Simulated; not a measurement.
Records of electronic-structure calculations.

```xyz
23
Lattice="2.740 0.000 0.000 -1.370 2.373 0.000 0.000 0.000 66.583" Properties=species:S:1:pos:R:3 subject="I(V) of Tc(0001) / 5.0 Å vacuum / Zn(0001)" method="plane-wave DFT, LDA, PAW files; density and current solved under bias between two reservoirs (Landauer), atoms on ideal sites; PAW set dft+soft_1 (and 1 further level or step)" program="unnamed code" settings_of_one_run="cutoff 500 eV, 8×8×1 k-mesh, Fermi-Dirac occupations, smearing width 0.1 eV, left face Tc(0001), right face Zn(0001), gap 5 A, plane to plane, PAW set dft+soft 1" cost="1 run, 17 min in all on 4 threads of Arm Neoverse V1, shared host (the runs of this entry)" notes="The program’s warnings: xc potential rough in thin density." conductance_at_0_v="6.3e13 S/m²" current_density_at_minus_1_v="-6.60e13 A/m²" current_density_at_minus_0p5_v="-3.16e13 A/m²" current_density_at_0p5_v="3.42e13 A/m²" current_density_at_1_v="8.07e13 A/m²" voltage_drop_at_1_v="0.936 V"
Tc    0.000    1.582    7.000
Tc    1.370    0.791    9.199
Tc    0.000    1.582   11.398
Tc    1.370    0.791   13.597
Tc    0.000    1.582   15.796
Tc    1.370    0.791   17.995
Tc    0.000    1.582   20.194
Tc    1.370    0.791   22.393
Tc    0.000    1.582   24.592
Tc    1.370    0.791   26.791
Tc    0.000    1.582   28.990
Tc    1.370    0.791   31.189
Zn    1.370    0.791   36.189
Zn    0.000    1.582   38.528
Zn    1.370    0.791   40.868
Zn    0.000    1.582   43.207
Zn    1.370    0.791   45.547
Zn    0.000    1.582   47.886
Zn    1.370    0.791   50.226
Zn    0.000    1.582   52.565
Zn    1.370    0.791   54.905
Zn    0.000    1.582   57.244
Zn    1.370    0.791   59.583
```

[Logs are printed without paths, hosts, clocks, repeated set-up lines and the standing remarks that a program may print on its own settings, such as how far it seeks lower states.]

[Hosts, paths, dates, database ids (printed as entryN), source tags and the programs' standing remarks are cut or masked in the printed files.]
